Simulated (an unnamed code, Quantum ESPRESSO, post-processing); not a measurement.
# 2H-ScCl2, 1 layer: capacitance across a vacuum gap, part 3 of 4

How does the Fermi level of 2H-ScCl2, 1 layer move as charge is added against a counter-electrode?

Quantum ESPRESSO 7.5; plane-wave DFT, LDA, GBRV ultrasoft pseudopotentials; geometry by the unnamed code with PAW datasets.

So far. Step 3 (Self-consistent run: charge -0.0318 e): Gauss's law asks for a slope of 180.95 q/A = -0.535 eV/Å in the gap; the run gives -0.534. Step 4 (SCF with pw.x: charge -0.0159 e): The electrode's potential over the Fermi level goes from 1.071 to 2.795 eV, the far face's from 4.535 to 4.531 eV.

## (5) SCF with pw.x

Input file q2.in:

```
&control
  prefix = 'q2'
  outdir = './out'
  pseudo_dir = './pseudo'
  calculation = 'scf'
  tprnfor = .true.
/
&system
  ibrav = 0
  nat = 3
  ntyp = 2
  ecutwfc = 40
  ecutrho = 200
  occupations = 'smearing'
  smearing = 'fd'
  degauss = 0.004
  assume_isolated = 'esm'
  esm_bc = 'bc3'
  tot_charge = 0.0
/
&electrons
  conv_thr = 1e-08
  mixing_beta = 0.4
  electron_maxstep = 120
  mixing_mode = 'local-TF'
  startingpot = 'file'
/
ATOMIC_SPECIES
  Cl  35.4500  cl_lda_v1.4.uspp.F.UPF
  Sc  44.9559  sc_lda_v1.uspp.F.UPF
CELL_PARAMETERS angstrom
  3.52356568690909 -0.00000000000000 -0.00000000000000
  -1.76178284345454 3.05149739676643 0.00000000000000
  -0.00000000000000 0.00000000000000 19.44515786530000
ATOMIC_POSITIONS crystal
  Cl  0.333333333333 0.666666666667 -0.031117190777
  Sc  -0.000000000000 -0.000000000000 0.051426684187
  Cl  0.333333333333 0.666666666667 0.133970559922
K_POINTS automatic
  30 30 1 0 0 0
```

Run with:

```
$ cp -r out/q1.save out/q2.save
$ OMP_NUM_THREADS=1 mpirun -n 4 pw.x -nk 4 -in q2.in > q2.out
```

What it wrote:

```text
[banner, memory and clock lines left out]
Program PWSCF v.7.5 starts
[...]
Message from routine setup:
[...]
number of electrons       =        25.00
     number of Kohn-Sham states=           17
     kinetic-energy cutoff     =      40.0000  Ry
     charge density cutoff     =     200.0000  Ry
[...]
number of k points=    91  Fermi-Dirac smearing, width (Ry)=  0.0040
[...]
Dense  grid:    67119 G-vectors     FFT dimensions: (  30,  30, 180)
[...]
The initial density is read from file :
[...]
negative rho (up, down):  2.904E-02 0.000E+00
     Starting wfcs are   21 randomized atomic wfcs
[...]
negative rho (up, down):  2.902E-02 0.000E+00
[...]
estimated scf accuracy    <       0.00289631 Ry
[...]
negative rho (up, down):  2.933E-02 0.000E+00
[...]
estimated scf accuracy    <       0.00218731 Ry
[...]
negative rho (up, down):  2.914E-02 0.000E+00
[...]
estimated scf accuracy    <       0.00036934 Ry
[...]
negative rho (up, down):  2.890E-02 0.000E+00
[...]
estimated scf accuracy    <       0.00024331 Ry
[...]
negative rho (up, down):  2.867E-02 0.000E+00
[...]
estimated scf accuracy    <       0.00006363 Ry
[...]
negative rho (up, down):  2.870E-02 0.000E+00
[...]
estimated scf accuracy    <       0.00007316 Ry
[...]
negative rho (up, down):  2.871E-02 0.000E+00
[...]
estimated scf accuracy    <       0.00003778 Ry
[...]
negative rho (up, down):  2.873E-02 0.000E+00
[...]
estimated scf accuracy    <       0.00002335 Ry
[...]
negative rho (up, down):  2.876E-02 0.000E+00
[...]
estimated scf accuracy    <       0.00000613 Ry
[...]
negative rho (up, down):  2.881E-02 0.000E+00
[...]
estimated scf accuracy    <       0.00000367 Ry
[...]
negative rho (up, down):  2.894E-02 0.000E+00
[...]
estimated scf accuracy    <       0.00000205 Ry
[...]
negative rho (up, down):  2.897E-02 0.000E+00
[...]
estimated scf accuracy    <       0.00000343 Ry
[...]
negative rho (up, down):  2.902E-02 0.000E+00
[...]
estimated scf accuracy    <       0.00000073 Ry
[...]
negative rho (up, down):  2.902E-02 0.000E+00
[...]
estimated scf accuracy    <       0.00000095 Ry
[...]
negative rho (up, down):  2.901E-02 0.000E+00
[...]
estimated scf accuracy    <       0.00000092 Ry
[...]
negative rho (up, down):  2.901E-02 0.000E+00
[...]
estimated scf accuracy    <       0.00000039 Ry
[...]
negative rho (up, down):  2.904E-02 0.000E+00
[...]
estimated scf accuracy    <       0.00000059 Ry
[...]
negative rho (up, down):  2.906E-02 0.000E+00
[...]
estimated scf accuracy    <       0.00000038 Ry
[...]
negative rho (up, down):  2.906E-02 0.000E+00
[...]
estimated scf accuracy    <       0.00000004 Ry
[...]
negative rho (up, down):  2.906E-02 0.000E+00
[...]
estimated scf accuracy    <       0.00000012 Ry
[...]
negative rho (up, down):  2.907E-02 0.000E+00
[...]
estimated scf accuracy    <       0.00000006 Ry
[...]
negative rho (up, down):  2.907E-02 0.000E+00
[...]
estimated scf accuracy    <       0.00000003 Ry
[...]
negative rho (up, down):  2.907E-02 0.000E+00
[...]
estimated scf accuracy    <       0.00000001 Ry
[...]
negative rho (up, down):  2.907E-02 0.000E+00
[...]
the Fermi energy is    -4.5258 ev
!    total energy              =    -161.31036153 Ry
     estimated scf accuracy    <          3.7E-09 Ry
     smearing contrib. (-TS)   =      -0.00237601 Ry
     internal energy E=F+TS    =    -161.30798552 Ry
[...]
one-electron contribution =   -6209.28195078 Ry
     hartree contribution      =    3101.66131422 Ry
     xc contribution           =     -32.03073117 Ry
     ewald contribution        =    2978.34338220 Ry
     convergence has been achieved in  24 iterations
     negative rho (up, down):  2.907E-02 0.000E+00
[...]
Total force =     0.029551     Total SCF correction =     0.000219
[...]
```

Read from the output:

```
Fermi energy                                                   : -4.526 eV
vacuum line at the lower end of the cell, over the Fermi level : 4.527 eV
slope of the potential above                                   : -7.34e-7 eV/Å
vacuum line at the upper end of the cell, over the Fermi level : 4.526 eV
```

The run needed 24 iterations to bring the estimated error under 1e-08 Ry.

The electrode's potential over the Fermi level goes from 2.795 to 4.526 eV, the far face's from 4.531 to 4.527 eV.

## (6) Self-consistent run: charge 0.0159 e

q3.in is the input of step 5 with these lines changed:

```diff
@@ -1,3 +1,3 @@
 &control
-  prefix = 'q2'
+  prefix = 'q3'
   outdir = './out'
@@ -18,3 +18,3 @@
   esm_bc = 'bc3'
-  tot_charge = 0.0
+  tot_charge = 0.0159
 /
```

Run with:

```
$ cp -r out/q2.save out/q3.save
$ OMP_NUM_THREADS=1 mpirun -n 4 pw.x -nk 4 -in q3.in > q3.out
```

What it wrote:

```text
[banner, memory and clock lines left out]
Program PWSCF v.7.5 starts
[...]
Message from routine setup:
[...]
number of electrons       =        24.98
     number of Kohn-Sham states=           16
     kinetic-energy cutoff     =      40.0000  Ry
     charge density cutoff     =     200.0000  Ry
[...]
number of k points=    91  Fermi-Dirac smearing, width (Ry)=  0.0040
[...]
Dense  grid:    67119 G-vectors     FFT dimensions: (  30,  30, 180)
[...]
The initial density is read from file :
[...]
negative rho (up, down):  2.905E-02 0.000E+00
     Starting wfcs are   21 randomized atomic wfcs
[...]
negative rho (up, down):  2.905E-02 0.000E+00
[...]
estimated scf accuracy    <       0.00281170 Ry
[...]
negative rho (up, down):  2.948E-02 0.000E+00
[...]
estimated scf accuracy    <       0.00223024 Ry
[...]
negative rho (up, down):  2.905E-02 0.000E+00
[...]
estimated scf accuracy    <       0.00037773 Ry
[...]
negative rho (up, down):  2.882E-02 0.000E+00
[...]
estimated scf accuracy    <       0.00012527 Ry
[...]
negative rho (up, down):  2.881E-02 0.000E+00
[...]
estimated scf accuracy    <       0.00008287 Ry
[...]
negative rho (up, down):  2.879E-02 0.000E+00
[...]
estimated scf accuracy    <       0.00003341 Ry
[...]
negative rho (up, down):  2.881E-02 0.000E+00
[...]
estimated scf accuracy    <       0.00000501 Ry
[...]
negative rho (up, down):  2.881E-02 0.000E+00
[...]
estimated scf accuracy    <       0.00000751 Ry
[...]
negative rho (up, down):  2.891E-02 0.000E+00
[...]
estimated scf accuracy    <       0.00000501 Ry
[...]
negative rho (up, down):  2.890E-02 0.000E+00
[...]
estimated scf accuracy    <       0.00000993 Ry
[...]
negative rho (up, down):  2.903E-02 0.000E+00
[...]
estimated scf accuracy    <       0.00000562 Ry
[...]
negative rho (up, down):  2.901E-02 0.000E+00
[...]
estimated scf accuracy    <       0.00000907 Ry
[...]
negative rho (up, down):  2.899E-02 0.000E+00
[...]
estimated scf accuracy    <       0.00000473 Ry
[...]
negative rho (up, down):  2.901E-02 0.000E+00
[...]
estimated scf accuracy    <       0.00000068 Ry
[...]
negative rho (up, down):  2.905E-02 0.000E+00
[...]
estimated scf accuracy    <       0.00000041 Ry
[...]
negative rho (up, down):  2.907E-02 0.000E+00
[...]
estimated scf accuracy    <       0.00000099 Ry
[...]
negative rho (up, down):  2.908E-02 0.000E+00
[...]
estimated scf accuracy    <       0.00000038 Ry
[...]
negative rho (up, down):  2.909E-02 0.000E+00
[...]
estimated scf accuracy    <       0.00000037 Ry
[...]
negative rho (up, down):  2.909E-02 0.000E+00
[...]
estimated scf accuracy    <       0.00000026 Ry
[...]
negative rho (up, down):  2.909E-02 0.000E+00
[...]
the Fermi energy is    -6.2621 ev
!    total energy              =    -161.30405823 Ry
     estimated scf accuracy    <          8.8E-09 Ry
     smearing contrib. (-TS)   =      -0.00239492 Ry
     internal energy E=F+TS    =    -161.30166331 Ry
[...]
one-electron contribution =   -6206.12147831 Ry
     hartree contribution      =    3098.49664284 Ry
     xc contribution           =     -32.02021004 Ry
     ewald contribution        =    2978.34338220 Ry
     convergence has been achieved in  20 iterations
     negative rho (up, down):  2.909E-02 0.000E+00
[...]
Total force =     0.030182     Total SCF correction =     0.000335
[...]
```

Numbers from this step:

```
Fermi energy                                                   : -6.262 eV
vacuum line at the lower end of the cell, over the Fermi level : 4.522 eV
slope of the potential above                                   : 0.2672 eV/Å
vacuum line at the upper end of the cell, over the Fermi level : 6.262 eV
```

The electrode's potential over the Fermi level goes from 4.526 to 6.262 eV, the far face's from 4.527 to 4.522 eV.

## (7) Self-consistent run: charge 0.0318 e

q4.in is the input of step 6 with these lines changed:

```diff
@@ -1,3 +1,3 @@
 &control
-  prefix = 'q3'
+  prefix = 'q4'
   outdir = './out'
@@ -18,3 +18,3 @@
   esm_bc = 'bc3'
-  tot_charge = 0.0159
+  tot_charge = 0.0318
 /
```

Run with:

```
$ cp -r out/q3.save out/q4.save
$ OMP_NUM_THREADS=1 mpirun -n 4 pw.x -nk 4 -in q4.in > q4.out
```

What it wrote:

```text
[banner, memory and clock lines left out]
Program PWSCF v.7.5 starts
[...]
Message from routine setup:
[...]
number of electrons       =        24.97
     number of Kohn-Sham states=           16
     kinetic-energy cutoff     =      40.0000  Ry
     charge density cutoff     =     200.0000  Ry
[...]
number of k points=    91  Fermi-Dirac smearing, width (Ry)=  0.0040
[...]
Dense  grid:    67119 G-vectors     FFT dimensions: (  30,  30, 180)
[...]
The initial density is read from file :
[...]
negative rho (up, down):  2.907E-02 0.000E+00
     Starting wfcs are   21 randomized atomic wfcs
[...]
negative rho (up, down):  2.906E-02 0.000E+00
[...]
estimated scf accuracy    <       0.00281888 Ry
[...]
negative rho (up, down):  2.947E-02 0.000E+00
[...]
estimated scf accuracy    <       0.00221886 Ry
[...]
negative rho (up, down):  2.909E-02 0.000E+00
[...]
estimated scf accuracy    <       0.00037990 Ry
[...]
negative rho (up, down):  2.887E-02 0.000E+00
[...]
estimated scf accuracy    <       0.00012787 Ry
[...]
negative rho (up, down):  2.883E-02 0.000E+00
[...]
estimated scf accuracy    <       0.00008934 Ry
[...]
negative rho (up, down):  2.880E-02 0.000E+00
[...]
estimated scf accuracy    <       0.00004674 Ry
[...]
negative rho (up, down):  2.882E-02 0.000E+00
[...]
estimated scf accuracy    <       0.00000534 Ry
[...]
negative rho (up, down):  2.882E-02 0.000E+00
[...]
estimated scf accuracy    <       0.00000938 Ry
[...]
negative rho (up, down):  2.890E-02 0.000E+00
[...]
estimated scf accuracy    <       0.00000764 Ry
[...]
negative rho (up, down):  2.890E-02 0.000E+00
[...]
estimated scf accuracy    <       0.00000891 Ry
[...]
negative rho (up, down):  2.905E-02 0.000E+00
[...]
estimated scf accuracy    <       0.00000726 Ry
[...]
negative rho (up, down):  2.904E-02 0.000E+00
[...]
estimated scf accuracy    <       0.00001172 Ry
[...]
negative rho (up, down):  2.901E-02 0.000E+00
[...]
estimated scf accuracy    <       0.00000771 Ry
[...]
negative rho (up, down):  2.902E-02 0.000E+00
[...]
estimated scf accuracy    <       0.00000064 Ry
[...]
negative rho (up, down):  2.905E-02 0.000E+00
[...]
estimated scf accuracy    <       0.00000234 Ry
[...]
negative rho (up, down):  2.908E-02 0.000E+00
[...]
estimated scf accuracy    <       0.00000196 Ry
[...]
negative rho (up, down):  2.909E-02 0.000E+00
[...]
estimated scf accuracy    <       0.00000114 Ry
[...]
negative rho (up, down):  2.909E-02 0.000E+00
[...]
estimated scf accuracy    <       0.00000042 Ry
[...]
negative rho (up, down):  2.910E-02 0.000E+00
[...]
estimated scf accuracy    <       0.00000013 Ry
[...]
negative rho (up, down):  2.911E-02 0.000E+00
[...]
the Fermi energy is    -8.0043 ev
!    total energy              =    -161.29572326 Ry
     estimated scf accuracy    <          4.6E-09 Ry
     smearing contrib. (-TS)   =      -0.00241279 Ry
     internal energy E=F+TS    =    -161.29331047 Ry
[...]
one-electron contribution =   -6202.95352725 Ry
     hartree contribution      =    3095.32643573 Ry
     xc contribution           =     -32.00960115 Ry
     ewald contribution        =    2978.34338220 Ry
     convergence has been achieved in  20 iterations
     negative rho (up, down):  2.911E-02 0.000E+00
[...]
Total force =     0.030997     Total SCF correction =     0.000181
[...]
```

Read from the output:

```
Fermi energy                                                   : -8.004 eV
vacuum line at the lower end of the cell, over the Fermi level : 4.518 eV
slope of the potential above                                   : 0.5344 eV/Å
vacuum line at the upper end of the cell, over the Fermi level : 8.004 eV
```

The electrode's potential over the Fermi level goes from 6.262 to 8.004 eV, the far face's from 4.522 to 4.518 eV.

## (8) SCF with pw.x: charge 0.0636 e

q5.in is the input of step 7 with these lines changed:

```diff
@@ -1,3 +1,3 @@
 &control
-  prefix = 'q4'
+  prefix = 'q5'
   outdir = './out'
@@ -18,3 +18,3 @@
   esm_bc = 'bc3'
-  tot_charge = 0.0318
+  tot_charge = 0.0636
 /
```

Run with:

```
$ cp -r out/q4.save out/q5.save
$ OMP_NUM_THREADS=1 mpirun -n 4 pw.x -nk 4 -in q5.in > q5.out
```

What it wrote:

```text
[banner, memory and clock lines left out]
Program PWSCF v.7.5 starts
[...]
Message from routine setup:
[...]
number of electrons       =        24.94
     number of Kohn-Sham states=           16
     kinetic-energy cutoff     =      40.0000  Ry
     charge density cutoff     =     200.0000  Ry
[...]
number of k points=    91  Fermi-Dirac smearing, width (Ry)=  0.0040
[...]
Dense  grid:    67119 G-vectors     FFT dimensions: (  30,  30, 180)
[...]
The initial density is read from file :
[...]
negative rho (up, down):  2.907E-02 0.000E+00
     Starting wfcs are   21 randomized atomic wfcs
[...]
negative rho (up, down):  2.901E-02 0.000E+00
[...]
estimated scf accuracy    <       0.01203850 Ry
[...]
negative rho (up, down):  2.987E-02 0.000E+00
[...]
estimated scf accuracy    <       0.00927530 Ry
[...]
negative rho (up, down):  2.951E-02 0.000E+00
[...]
estimated scf accuracy    <       0.00176156 Ry
[...]
negative rho (up, down):  2.940E-02 0.000E+00
[...]
estimated scf accuracy    <       0.00071467 Ry
[...]
negative rho (up, down):  2.937E-02 0.000E+00
[...]
estimated scf accuracy    <       0.00032717 Ry
[...]
negative rho (up, down):  2.869E-02 0.000E+00
[...]
estimated scf accuracy    <       0.00007639 Ry
[...]
negative rho (up, down):  2.863E-02 0.000E+00
[...]
estimated scf accuracy    <       0.00009689 Ry
[...]
negative rho (up, down):  2.868E-02 0.000E+00
[...]
estimated scf accuracy    <       0.00002815 Ry
[...]
negative rho (up, down):  2.881E-02 0.000E+00
[...]
estimated scf accuracy    <       0.00004054 Ry
[...]
negative rho (up, down):  2.901E-02 0.000E+00
[...]
estimated scf accuracy    <       0.00001181 Ry
[...]
negative rho (up, down):  2.885E-02 0.000E+00
[...]
estimated scf accuracy    <       0.00000482 Ry
[...]
negative rho (up, down):  2.898E-02 0.000E+00
[...]
estimated scf accuracy    <       0.00000465 Ry
[...]
negative rho (up, down):  2.897E-02 0.000E+00
[...]
estimated scf accuracy    <       0.00000771 Ry
[...]
negative rho (up, down):  2.904E-02 0.000E+00
[...]
estimated scf accuracy    <       0.00000096 Ry
[...]
negative rho (up, down):  2.908E-02 0.000E+00
[...]
estimated scf accuracy    <       0.00000045 Ry
[...]
negative rho (up, down):  2.911E-02 0.000E+00
[...]
estimated scf accuracy    <       0.00000038 Ry
[...]
negative rho (up, down):  2.913E-02 0.000E+00
[...]
estimated scf accuracy    <       0.00000003 Ry
[...]
negative rho (up, down):  2.913E-02 0.000E+00
[...]
estimated scf accuracy    <       0.00000004 Ry
[...]
negative rho (up, down):  2.914E-02 0.000E+00
[...]
the Fermi energy is   -11.4970 ev
!    total energy              =    -161.27293765 Ry
     estimated scf accuracy    <          6.2E-09 Ry
     smearing contrib. (-TS)   =      -0.00244552 Ry
     internal energy E=F+TS    =    -161.27049213 Ry
[...]
one-electron contribution =   -6196.59410858 Ry
     hartree contribution      =    3088.96815307 Ry
     xc contribution           =     -31.98791882 Ry
     ewald contribution        =    2978.34338220 Ry
     convergence has been achieved in  19 iterations
     negative rho (up, down):  2.914E-02 0.000E+00
[...]
Total force =     0.032690     Total SCF correction =     0.000276
[...]
```

Read from the output:

```
Fermi energy                                                   : -11.50 eV
vacuum line at the lower end of the cell, over the Fermi level : 4.506 eV
slope of the potential above                                   : 1.069 eV/Å
vacuum line at the upper end of the cell, over the Fermi level : 11.50 eV
```

The electrode's potential over the Fermi level goes from 8.004 to 11.497 eV, the far face's from 4.518 to 4.506 eV.

Gauss's law asks for a slope of 180.95 q/A = 1.070 eV/Å in the gap; the run gives 1.069.

Each curve counts from the Fermi level of its own run.

The potential energy (potential at -0.0318 e) oscillates, so the rows of the table below give means over windows of 1 Å about each position, cut where the curve ends. Its maxima inside the range that stand out by 2 % of the span (Å: eV): 0.1: -3.99, 1.8: -4.14, 4.3: 3.82. Its minima: -0.5: -13.3, 1.0: -11.3, 2.6: -13.6.

The runs together. Potential energy against z; means over each step:

| z (Å) | potential at -0.0318 e (eV) | potential at -0.0159 e (eV) | potential at 0 e (eV) | potential at 0.0159 e (eV) | potential at 0.0318 e (eV) | potential at 0.0636 e (eV) |
| --- | --- | --- | --- | --- | --- | --- |
| -9 | 4.53 | 4.53 | 4.53 | 4.52 | 4.52 | 4.51 |
| -8 | 4.53 | 4.53 | 4.53 | 4.52 | 4.52 | 4.51 |
| -7 | 4.53 | 4.53 | 4.53 | 4.52 | 4.52 | 4.51 |
| -6 | 4.53 | 4.53 | 4.53 | 4.52 | 4.52 | 4.51 |
| -5 | 4.53 | 4.53 | 4.53 | 4.52 | 4.52 | 4.51 |
| -4 | 4.53 | 4.53 | 4.53 | 4.52 | 4.52 | 4.51 |
| -3 | 4.52 | 4.51 | 4.51 | 4.50 | 4.50 | 4.49 |
| -2 | 3.95 | 3.95 | 3.95 | 3.94 | 3.94 | 3.92 |
| -1 | -5.87 | -5.88 | -5.89 | -5.89 | -5.90 | -5.92 |
| 0 | -6.87 | -6.88 | -6.89 | -6.90 | -6.91 | -6.94 |
| 1 | -9.73 | -9.73 | -9.73 | -9.74 | -9.74 | -9.75 |
| 2 | -6.95 | -6.91 | -6.87 | -6.84 | -6.80 | -6.72 |
| 3 | -6.05 | -5.97 | -5.89 | -5.80 | -5.72 | -5.55 |
| 4 | 3.49 | 3.71 | 3.94 | 4.17 | 4.41 | 4.88 |
| 5 | 3.57 | 4.04 | 4.51 | 4.98 | 5.46 | 6.43 |
| 6 | 3.06 | 3.79 | 4.53 | 5.27 | 6.01 | 7.51 |
| 7 | 2.53 | 3.52 | 4.53 | 5.53 | 6.55 | 8.58 |
| 8 | 1.99 | 3.26 | 4.53 | 5.80 | 7.08 | 9.65 |
| 9 | 1.46 | 2.99 | 4.53 | 6.07 | 7.62 | 10.7 |

## (9) Potential against charge, and the capacitance

Numbers from this step:

* mean capacitance (straight-line fit): 1.363 μF/cm²
* effective gap ε₀/C: 6.495 Å

Electrode's potential less the Fermi level against charge of the slab:

| charge of the slab (1e13 e/cm²) | electrode's potential less the Fermi level (eV) |
| --- | --- |
| -2.96 | 1.07 |
| -1.48 | 2.80 |
| 0.00 | 4.53 |
| 1.48 | 6.26 |
| 2.96 | 8.00 |
| 5.92 | 11.5 |

Table of differential capacitance by charge of the slab:

| charge of the slab (1e13 e/cm²) | differential capacitance (μF/cm²) |
| --- | --- |
| -2.22 | 1.37 |
| -0.74 | 1.37 |
| 0.74 | 1.36 |
| 2.22 | 1.36 |
| 4.44 | 1.36 |

[end of part 3 of 4]

[Logs are printed without paths, hosts, clocks, repeated set-up lines and the standing remarks that a program may print on its own settings, such as how far it seeks lower states.]

[Hosts, paths, dates, database ids (printed as entryN), source tags and the programs' standing remarks are cut or masked in the printed files.]

[Maps of the electrostatic potential energy from the unnamed code leave out the sawtooth potential of an applied field or a dipole correction, so their vacuum need not be flat; planar profiles and work functions include it.]
